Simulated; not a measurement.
**Te2Ru (1T sheet): how robust is the cRPA U?**

What does U in Te2Ru (1T sheet) depend on besides the window?

Program: an electronic-structure code. Level of theory: constrained RPA on PBEsol, plane waves, PAW. Results are calculated unless marked as measured.

**1. The structure**

The cell holds 3 atoms: 1 Ru and 2 Te. Its edges and angles: a = 3.646 Å, b = 3.646 Å, c = 30.489 Å, α = 90.0°, β = 90.0°, γ = 120.0°. Vacuum lies along c.

The structure was relaxed with PBEsol. The structure was generated from a model, not taken from a measurement. The runs that relaxed it are not among those shown. The program's search for lower electronic states was switched off, so nothing shows that the state found is the lowest. Spin-orbit coupling is left out unless a step names it. The default PAW set here is soft_2. Its files were made with PBE. The Coulomb interaction is cut off across the vacuum.

**2. Base: Ru t2g + anion p, bands v8 to c1, 6×6×1 mesh, medium accuracy**

Constrained RPA screens the interaction with every transition except those inside the target bands, which a later many-body model would treat itself.

input.yaml

```yaml
crystal:
  lattice:
    - [-2.57838226, 0.0, -2.57838226]
    - [0.0, 2.57838226, 2.57838226]
    - [17.60259385, 17.60259385, -17.60259385]
  atoms:
    - { symbol: Ru, position: [0.0, 0.0, 0.3172382753] }
    - { symbol: Te, position: [0.3333333333, 0.6666666667, 0.3693311097] }
    - { symbol: Te, position: [0.6666666667, 0.3333333333, 0.2651454409] }
  periodic: [true, true, false]
kpoints:
  mp_grid: { grid: [6, 6, 1] }
hamiltonian:
  xc: pbesol
scf:
  occupations: { method: gaussian, width: 0.08 }
  n_extra_bands: 19
  max_iter: 150
  lower_state_search: "off"
output:
  crpa:
    kmesh: [6, 6, 1]
    target_bands: [v8, c1]
    projections:
      - { species: Ru, l: d, shell: 4, orbitals: [dxz, dyz, dxy] }
      - { species: Te, l: p, shell: 5 }
  local_orbitals:
    kmesh: [12, 12, 1]
    orbitals:
      - { species: Ru, l: d, shell: 4, orbitals: [dxz, dyz, dxy] }
      - { species: Te, l: p, shell: 5 }
    window: { bands: [v8, c1] }
    seedname: lo
```

Launch:

```console
dft run input.yaml --threads 4 --pin off --max-ram 14745MiB --backend cpu --events-out ev --progress --plain --runs-dir out
```

Numbers of over 12 decimals in the logs are rounded to 6 here.

Log:

```text
scf.n_extra_bands = 19 over 24 filled bands (N_el = 48.0): the run solves 43 bands
Engine: dft, aarch64-unknown-linux-gnu
Pseudopotentials: kind: paw
Pseudopotential: Ru, paw, valence charge 16, recommended cutoff 420 eV (normal), Ru.paw
Pseudopotential: Te, paw, valence charge 16, recommended cutoff 420 eV (normal), Te.paw
Functional definition: PBEsol
  exchange = pbesol_x
  correlation = pbesol_c
Crystal: 3 atoms, lattice volume = 351.069 Å³
Basis set: ecut = 420 eV, 6785 PW (Γ)
Bands: 43, of which v1, the nominal top of the filled ones, is band 24 counted from 1 (23 counted from 0)
Symmetry: 12 space group operations
Space group: P-3m1 (ITA 164), of the structure as read, at distance tolerance 7.1e-5 Å
k-points: 7 of 36
Non-local potential: Ru, projectors of the file, l = 0: 3, l = 1: 2, l = 2: 2, l = 3: 1
Non-local potential: Te, projectors of the file, l = 0: 2, l = 1: 2, l = 2: 2, l = 3: 2
PAW form: soft (Blöchl's): semilocal exchange-correlation on the pseudo side does not see the compensation charge
PAW frozen core: Ru, regenerated for the run's functional, and the local potential with it (the file was generated under x = pbe(κ = 0.804, μ = 0.219515), c = pbe(β = 0.066725))
PAW frozen core: Te, regenerated for the run's functional, and the local potential with it (the file was generated under x = pbe(κ = 0.804, μ = 0.219515), c = pbe(β = 0.066725))
PAW one-centre angular grid: Ru, 590 points (default); XC on 64 Gauss nodes
PAW one-centre angular grid: Te, 590 points (default); XC on 64 Gauss nodes
Initial density: superposition of atomic densities (neutral atoms: chi_scale 0, normalization atom), corrected by the library's trained network
Initial wavefunctions: pseudopotential atomic-orbital guess
Functional: x = pbesol(κ = 0.804, μ = 0.123457), c = pbesol(β = 0.046)
SCF iter   1: F=—  HF=-19619.366549 eV  |F-HF|=—  |Δ(HF+E_count)|=         —  Δρ=2.37e-3  dr2=3.36e-2  ethr=1.77e-3  ⟨swp⟩=11.9  Hψ=2178  notcnv=0  defer=65
preconditioner: auto → LDOS  [metal: Δε(μ)=0.094 eV  Ē_g=11.646 eV  σ=0.080 eV  W_gap=0.49  n_scr=18 (ndim 8)  ℏωp=8.9 eV  f_vac=0.761  D(μ)=3.97/eV (n_scr^D=12)  β→1.0]
SCF iter   2: F=—  HF=-19619.361962 eV  |F-HF|=—  |Δ(HF+E_count)|=   4.59e-3  Δρ=1.90e-3  dr2=7.89e-3  ethr=7.00e-5  ⟨swp⟩=3.0  Hψ=640  notcnv=0  defer=88
SCF iter   3: F=—  HF=-19619.359570 eV  |F-HF|=—  |Δ(HF+E_count)|=   2.39e-3  Δρ=4.13e-4  dr2=1.76e-3  ethr=1.64e-5  ⟨swp⟩=3.0  Hψ=480  notcnv=0  defer=88
SCF iter   4: F=—  HF=-19619.359454 eV  |F-HF|=—  |Δ(HF+E_count)|=   1.16e-4  Δρ=2.30e-4  dr2=2.50e-4  ethr=3.67e-6  ⟨swp⟩=3.9  Hψ=468  notcnv=0  defer=88
SCF iter   5: F=—  HF=-19619.359441 eV  |F-HF|=—  |Δ(HF+E_count)|=   1.36e-5  Δρ=7.21e-5  dr2=3.28e-5  ethr=5.21e-7  ⟨swp⟩=3.1  Hψ=482  notcnv=0  defer=88
[...]
Harris-Foulkes:  -19619.359469 eV  (|F-HF|=3.11e-9)
Internal energy: -19619.345605 eV  (E = F + TS)
E sigma→0 (E₀):  -19619.352537 eV
Entropy (-TS):   -0.013864 eV (-4.621 meV/atom)
Fermi energy:    -4.671675 eV
--- Per-component energies (eV) ---
  E_band       = -1451.221023
  E_kinetic    = 880.061919
  E_local      = -112991.709483  (includes V_loc(G=0)·N_el)
  E_nonlocal   = -267.234905
  E_hartree    = 56180.603223
  E_xc         = -436.282455
  E_vxc        = -447.110123  (∫ρ·V_xc dr)
  E_paw        = -12571.267648  (= ΣΔE_a)
  E_vpaw       = -986.424120  (= ΣTr[D̂ρ^β])
  E_aug_tail   = -0.000562  (compensation charges beyond the density's cutoff)
  E_ewald      = 49585.481381
  E_core_change = 1.002926  (= ΣΔE_core)
  E_smearing   = -0.013864  (= −TS)
  E_closure    = 0.000000  (closes the sum)
  Σ components = -19619.359469   (vs F -19619.359469, Δ=0.00e0)
--- Band table (eV; the first three rows and the last of 7) ---
  k-point 0: bands = [... 20 lower, -6.3058, -6.2195, -5.7026, -3.6639, -3.6639, -1.1946, -1.1946, -0.6115, ... 15 higher]
  k-point 1: bands = [... 20 lower, -6.5315, -5.9950, -5.6514, -4.3477, -3.7377, -2.8086, -1.6732, -0.1456, ... 15 higher]
  k-point 2: bands = [... 20 lower, -6.4563, -6.3983, -6.2437, -4.6679, -4.5113, -2.6050, -1.8522, 0.0059, ... 15 higher]
  k-point 6: bands = [... 20 lower, -7.6075, -7.6075, -5.5453, -4.8408, -4.8408, -2.9089, -2.9089, 0.3438, ... 15 higher]
  the weakly bound empty levels are not read free of the cell's end (no_gap_told)
--- cRPA (band scheme, projected local orbitals): target bands 17..25 (1-based), 9 Wannier function(s), 6×6×1 mesh, 50 bands' worth read of 55 solved, ecut_chi 136.0 eV, v(q+G=0) probe_charge, pair densities all_electron ---
  bands read: the sum over 50 bands ends inside a degenerate multiplet in 1 slot, whose members it reads at an even weight; the widest, k=0: bands 50 to 51 (counted from 1) at 1/2 each
  χ-basis size per q: N_G = 1212..1298
  window electrons = 16.0000, filled by tetrahedron_uncorrected; constrained ε̄⁻¹(q = 0, 0) head = 0.545454; min gauge Gram eig = 0.2317
  Kanamori averages over each shell's own Wannier functions (sites counted from 0, functions from 1):
  Each shell's averages of U are screened by what lies outside the whole window alone: parameters of one model of all the shells.
    Site 0, 4D, 3 of 5 d orbitals (Wannier functions 1, 2, 3; wannier90's mr 2, 3, 5):
      screened: U = 3.3216 eV, U' = 2.4945 eV, J = 0.4004 eV
      screened, to within: U = 8.9e-3 eV, U' = 8.9e-3 eV, J = 6.7e-4 eV
      bare: V = 14.5247 eV, V' = 13.3585 eV, J = 0.5687 eV
    Site 1, 5P, 3 of 3 p orbitals (Wannier functions 4, 5, 6; wannier90's mr 1, 2, 3):
      screened: U = 2.9158 eV, U' = 2.1481 eV, J = 0.2283 eV
      screened, to within: U = 6.0e-3 eV, U' = 6.0e-3 eV, J = 6.9e-4 eV
      bare: V = 9.3183 eV, V' = 7.6664 eV, J = 0.4049 eV
    Site 2, 5P, 3 of 3 p orbitals (Wannier functions 7, 8, 9; wannier90's mr 1, 2, 3):
      screened: U = 2.9158 eV, U' = 2.1481 eV, J = 0.2283 eV
      screened, to within: U = 6.0e-3 eV, U' = 6.0e-3 eV, J = 6.9e-4 eV
      bare: V = 9.3183 eV, V' = 7.6664 eV, J = 0.4049 eV
  Hermiticity witness max|P − P†| over intra, direct and exchange elements: 2.04e-14 eV (screened), 5.92e-17 eV (bare)
  Reality witness max|Im| over intra, direct and exchange elements: 2.65e-12 eV (screened), 1.09e-11 eV (bare)
[key lines of the parts left out:]
SCF converged after 8 iterations
Free energy (F): -19619.359469 eV
```

It took 12 min on 4 threads of Arm Neoverse V1, shared host; peak memory 2.2 GiB.

This step gave:

* U: 3.322 eV
* U prime (inter-orbital): 2.494 eV
* J: 0.4004 eV
* bare V: 14.52 eV
* bare J: 0.5687 eV
* stated bound on U: 0.008831 eV
* U over bare V: 0.2287
* electrons in the window: 16
* head of the constrained inverse dielectric matrix: 0.5455
* least eigenvalue of the projection's overlap: 0.2317
* target functions: 9
* bands in the sums: 50
* r.m.s. miss of the model bands: 0.003970 eV
* width of the target bands: 7.001 eV
* weight of the projected orbitals in the window: 0.9507

On the Ru t2g shell, screening brings the on-site interaction from 14.5 eV down to U = 3.32 eV.

**3. Changed: 3×3×1 mesh**

Edit input.yaml of step 2 so:

```diff
@@ -21,3 +21,3 @@
   crpa:
-    kmesh: [6, 6, 1]
+    kmesh: [3, 3, 1]
     target_bands: [v8, c1]
@@ -26,8 +26 @@
       - { species: Te, l: p, shell: 5 }
-  local_orbitals:
-    kmesh: [12, 12, 1]
-    orbitals:
-      - { species: Ru, l: d, shell: 4, orbitals: [dxz, dyz, dxy] }
-      - { species: Te, l: p, shell: 5 }
-    window: { bands: [v8, c1] }
-    seedname: lo
```

Log:

```text
[...]
Crystal: 3 atoms, lattice volume = 351.069 Å³
Basis set: ecut = 420 eV, 6785 PW (Γ)
Bands: 43, of which v1, the nominal top of the filled ones, is band 24 counted from 1 (23 counted from 0)
Symmetry: 12 space group operations
[...]
k-points: 7 of 36
[...]
SCF iter   1: F=—  HF=-19619.366549 eV  |F-HF|=—  |Δ(HF+E_count)|=         —  Δρ=2.37e-3  dr2=3.36e-2  ethr=1.77e-3  ⟨swp⟩=11.9  Hψ=2178  notcnv=0  defer=65
[...]
SCF iter   8: F=-19619.359469 eV  HF=-19619.359469 eV  |F-HF|=3.11e-9  |Δ(HF+E_count)|=   7.38e-9  Δρ=1.63e-6  dr2=8.49e-9  ethr=2.08e-10  ⟨swp⟩=21.4  Hψ=2396  notcnv=0
SCF 1 converged in 8 iterations: F = -19619.359469 eV  dr2 = 8.49e-9
[...]
NSCF: frozen V_eff on 3 k-points
[...]
cRPA screening: q 1/9
cRPA screening: q 2/9
cRPA screening: q 6/9 (q-point 5)
cRPA screening: q 8/9 (q-point 6)
SCF converged after 8 iterations
[...]
k-point 6: bands = [... 20 lower, -7.6075, -7.6075, -5.5453, -4.8408, -4.8408, -2.9089, -2.9089, 0.3438, ... 15 higher]
  the weakly bound empty levels are not read free of the cell's end (no_gap_told)
[...]
χ-basis size per q: N_G = 1212..1282
[...]
Site 0, 4D, 3 of 5 d orbitals (Wannier functions 1, 2, 3; wannier90's mr 2, 3, 5):
      screened: U = 3.6544 eV, U' = 2.8224 eV, J = 0.4035 eV
      screened, to within: U = 1.2e-2 eV, U' = 1.2e-2 eV, J = 8.0e-4 eV
      bare: V = 14.6186 eV, V' = 13.4500 eV, J = 0.5710 eV
    Site 1, 5P, 3 of 3 p orbitals (Wannier functions 4, 5, 6; wannier90's mr 1, 2, 3):
      screened: U = 3.1924 eV, U' = 2.4259 eV, J = 0.2263 eV
      screened, to within: U = 8.2e-3 eV, U' = 8.2e-3 eV, J = 8.0e-4 eV
      bare: V = 9.4220 eV, V' = 7.7940 eV, J = 0.3978 eV
    Site 2, 5P, 3 of 3 p orbitals (Wannier functions 7, 8, 9; wannier90's mr 1, 2, 3):
      screened: U = 3.1924 eV, U' = 2.4259 eV, J = 0.2263 eV
      screened, to within: U = 8.2e-3 eV, U' = 8.2e-3 eV, J = 8.0e-4 eV
      bare: V = 9.4220 eV, V' = 7.7940 eV, J = 0.3978 eV
[...]
[key lines of the parts left out:]
Free energy (F): -19619.359469 eV
Fermi energy:    -4.671675 eV
```

Run time: 96 s. Hardware: 4 threads; peak memory 2 GiB.

Numbers from this step:

```
U                                                 : 3.654 eV
U prime (inter-orbital)                           : 2.822 eV
J                                                 : 0.4035 eV
bare V                                            : 14.62 eV
bare J                                            : 0.5710 eV
stated bound on U                                 : 0.01183 eV
U over bare V                                     : 0.2500
electrons in the window                           : 16
head of the constrained inverse dielectric matrix : 0.5786
least eigenvalue of the projection's overlap      : 0.2317
target functions                                  : 9
bands in the sums                                 : 50
width of the target bands                         : 7.001 eV
weight of the projected orbitals in the window    : 0.9507
```

On the Ru t2g shell, screening brings the on-site interaction from 14.6 eV down to U = 3.65 eV.

**4. Changed: sums over states on smooth products**

Edit input.yaml of step 3 so:

```diff
@@ -21,3 +21,3 @@
   crpa:
-    kmesh: [3, 3, 1]
+    kmesh: [6, 6, 1]
     target_bands: [v8, c1]
@@ -26 +26,5 @@
       - { species: Te, l: p, shell: 5 }
+    accuracy: sum_over_states
+    pair_densities: pseudo
+    n_empty_bands: 48
+    ecut_chi: 136
```

Log:

```text
[...]
Crystal: 3 atoms, lattice volume = 351.069 Å³
Basis set: ecut = 420 eV, 6785 PW (Γ)
Bands: 43, of which v1, the nominal top of the filled ones, is band 24 counted from 1 (23 counted from 0)
Symmetry: 12 space group operations
[...]
k-points: 7 of 36
[...]
screened: U = 3.4772 eV, U' = 2.4712 eV, J = 0.4808 eV
      bare: V = 14.5247 eV, V' = 13.3585 eV, J = 0.5687 eV
    Site 1, 5P, 3 of 3 p orbitals (Wannier functions 4, 5, 6; wannier90's mr 1, 2, 3):
      screened: U = 3.0849 eV, U' = 2.1734 eV, J = 0.2699 eV
      bare: V = 9.3183 eV, V' = 7.6664 eV, J = 0.4049 eV
    Site 2, 5P, 3 of 3 p orbitals (Wannier functions 7, 8, 9; wannier90's mr 1, 2, 3):
      screened: U = 3.0849 eV, U' = 2.1734 eV, J = 0.2699 eV
      bare: V = 9.3183 eV, V' = 7.6664 eV, J = 0.4049 eV
[...]
[key lines of the parts left out:]
SCF converged after 8 iterations
Free energy (F): -19619.359469 eV
Fermi energy:    -4.671675 eV
```

Wall time 45 s (4 threads); peak memory 1 GiB; 2.9 min of CPU time.

This variant gives U = 3.48 eV against 3.32 eV. It is a finite sum over empty states with no bound on its error and stays out of the table below.

**5. Changed: accuracy high**

Edit input.yaml of step 4 so:

```diff
@@ -26,5 +26,2 @@
       - { species: Te, l: p, shell: 5 }
-    accuracy: sum_over_states
-    pair_densities: pseudo
-    n_empty_bands: 48
-    ecut_chi: 136
+    accuracy: high
```

Log:

```text
[...]
Crystal: 3 atoms, lattice volume = 351.069 Å³
Basis set: ecut = 420 eV, 6785 PW (Γ)
Bands: 43, of which v1, the nominal top of the filled ones, is band 24 counted from 1 (23 counted from 0)
Symmetry: 12 space group operations
[...]
k-points: 7 of 36
[...]
screened: U = 2.9162 eV, U' = 2.1484 eV, J = 0.2284 eV
      screened, to within: U = 4.1e-4 eV, U' = 4.1e-4 eV, J = 4.2e-5 eV
      bare: V = 9.3183 eV, V' = 7.6664 eV, J = 0.4049 eV
    Site 2, 5P, 3 of 3 p orbitals (Wannier functions 7, 8, 9; wannier90's mr 1, 2, 3):
      screened: U = 2.9162 eV, U' = 2.1484 eV, J = 0.2284 eV
      screened, to within: U = 4.1e-4 eV, U' = 4.1e-4 eV, J = 4.2e-5 eV
      bare: V = 9.3183 eV, V' = 7.6664 eV, J = 0.4049 eV
[...]
[key lines of the parts left out:]
SCF converged after 8 iterations
Free energy (F): -19619.359469 eV
Fermi energy:    -4.671675 eV
```

Run time: 20 min. Hardware: 4 threads; peak memory 2.3 GiB.

Numbers from this step:

```
U                                                 : 3.322 eV
U prime (inter-orbital)                           : 2.495 eV
J                                                 : 0.4005 eV
bare V                                            : 14.52 eV
bare J                                            : 0.5687 eV
stated bound on U                                 : 4.95e-4 eV
U over bare V                                     : 0.2287
electrons in the window                           : 16
head of the constrained inverse dielectric matrix : 0.5455
least eigenvalue of the projection's overlap      : 0.2317
target functions                                  : 9
bands in the sums                                 : 50
width of the target bands                         : 7.001 eV
weight of the projected orbitals in the window    : 0.9507
```

On the Ru t2g shell, screening brings the on-site interaction from 14.5 eV down to U = 3.32 eV.

**6. Changed: spin-orbit coupling, which the program doesn't serve**

This step: constrained RPA on PBEsol with spin-orbit coupling, plane waves, PAW.

Edit input.yaml of step 5 so:

```diff
@@ -19,2 +19,5 @@
   lower_state_search: "off"
+magnetization:
+  noncollinear: true
+  spin_orbit: true
 output:
@@ -26,2 +29 @@
       - { species: Te, l: p, shell: 5 }
-    accuracy: high
```

Log:

```text
Error: output.crpa with magnetization.noncollinear: true — the cRPA pipeline runs scalar-band solve channels only (unpolarised or collinear) — spinor oscillator elements are not implemented; use a collinear or unpolarised deck, or drop the output.crpa: request
```

Elapsed: 0.03 s, on 4 threads; peak memory 0.034 GiB.

The input was rejected at the start.

The program's message: “Error: output.crpa with magnetization.noncollinear: true — the cRPA pipeline runs scalar-band solve channels only (unpolarised or collinear) — spinor oscillator elements are not implemented; use a col …”

The fault put into this input: spin-orbit coupling, which the program doesn't serve.

**7. Changed: PBE**

This step: constrained RPA on PBE, plane waves, PAW.

Edit input.yaml of step 6 so:

```diff
@@ -13,3 +13,3 @@
 hamiltonian:
-  xc: pbesol
+  xc: pbe
 scf:
@@ -19,5 +19,2 @@
   lower_state_search: "off"
-magnetization:
-  noncollinear: true
-  spin_orbit: true
 output:
```

Log:

```text
[...]
Crystal: 3 atoms, lattice volume = 351.069 Å³
Basis set: ecut = 420 eV, 6785 PW (Γ)
Bands: 43, of which v1, the nominal top of the filled ones, is band 24 counted from 1 (23 counted from 0)
Symmetry: 12 space group operations
[...]
k-points: 7 of 36
[...]
screened: U = 2.9365 eV, U' = 2.1672 eV, J = 0.2293 eV
      screened, to within: U = 6.1e-3 eV, U' = 6.1e-3 eV, J = 6.9e-4 eV
      bare: V = 9.3265 eV, V' = 7.6744 eV, J = 0.4063 eV
    Site 2, 5P, 3 of 3 p orbitals (Wannier functions 7, 8, 9; wannier90's mr 1, 2, 3):
      screened: U = 2.9365 eV, U' = 2.1672 eV, J = 0.2293 eV
      screened, to within: U = 6.1e-3 eV, U' = 6.1e-3 eV, J = 6.9e-4 eV
      bare: V = 9.3265 eV, V' = 7.6744 eV, J = 0.4063 eV
[...]
[key lines of the parts left out:]
SCF converged after 7 iterations
Free energy (F): -19838.524319 eV
Fermi energy:    -4.617756 eV
```

It took 12 min on 4 threads; peak memory 2.2 GiB.

This step gave:

```
U                                                 : 3.353 eV
U prime (inter-orbital)                           : 2.521 eV
J                                                 : 0.4027 eV
bare V                                            : 14.57 eV
bare J                                            : 0.5712 eV
stated bound on U                                 : 0.009033 eV
U over bare V                                     : 0.2300
electrons in the window                           : 16.00
head of the constrained inverse dielectric matrix : 0.5481
least eigenvalue of the projection's overlap      : 0.2326
target functions                                  : 9
bands in the sums                                 : 50
width of the target bands                         : 6.976 eV
weight of the projected orbitals in the window    : 0.9513
```

On the Ru t2g shell, screening brings the on-site interaction from 14.6 eV down to U = 3.35 eV.

**8. Side by side**

Times are wall times on 4 threads of Arm Neoverse V1, shared host, good to a factor of about two.

```
          run  bare V (eV)  U (eV)  J (eV)  bound on U (eV)  width (eV)    time
target window        14.52   3.322   0.400           0.0088        7.00  12 min
   3×3×1 mesh        14.62   3.654   0.403           0.0118        7.00    96 s
accuracy high        14.52   3.322   0.400           0.0005        7.00  20 min
          PBE        14.57   3.353   0.403           0.0090        6.98  12 min
```

**9. Outcome**

* target window: U 3.32 eV, J 0.40 eV
* 3×3×1 mesh: U 3.65 eV, J 0.40 eV
* accuracy high: U 3.32 eV, J 0.40 eV
* PBE: U 3.35 eV, J 0.40 eV

In words: 3×3×1 mesh moves U by +0.33 eV at 0.13 times the time. Accuracy high moves U by +0.001 eV (within the solver's bounds, for the mean over orbitals). PBE moves U by +0.03 eV. The printed bound covers the solver alone, not the mesh, and no denser mesh than the base was run. The parent state is non-magnetic and the interaction static (zero frequency); U depends on the window and the orbitals, so it belongs to this model alone. A window that holds the anion p bands defines a model with explicit ligands; its U belongs to that model and is not the U of DFT+U.

[Paths, hosts, dates, memory and timing lines, banners, echoed tables and standing remarks are left out of the program output.]

[Logs are printed without paths, hosts, clocks, repeated set-up lines and the standing remarks that a program may print on its own settings, such as how far it seeks lower states.]

[Runs of the session that timed out or met a known fault of the program may be left out.]

[Hosts, paths, dates, database ids (printed as entryN), source tags and the programs' standing remarks are cut or masked in the printed files.]
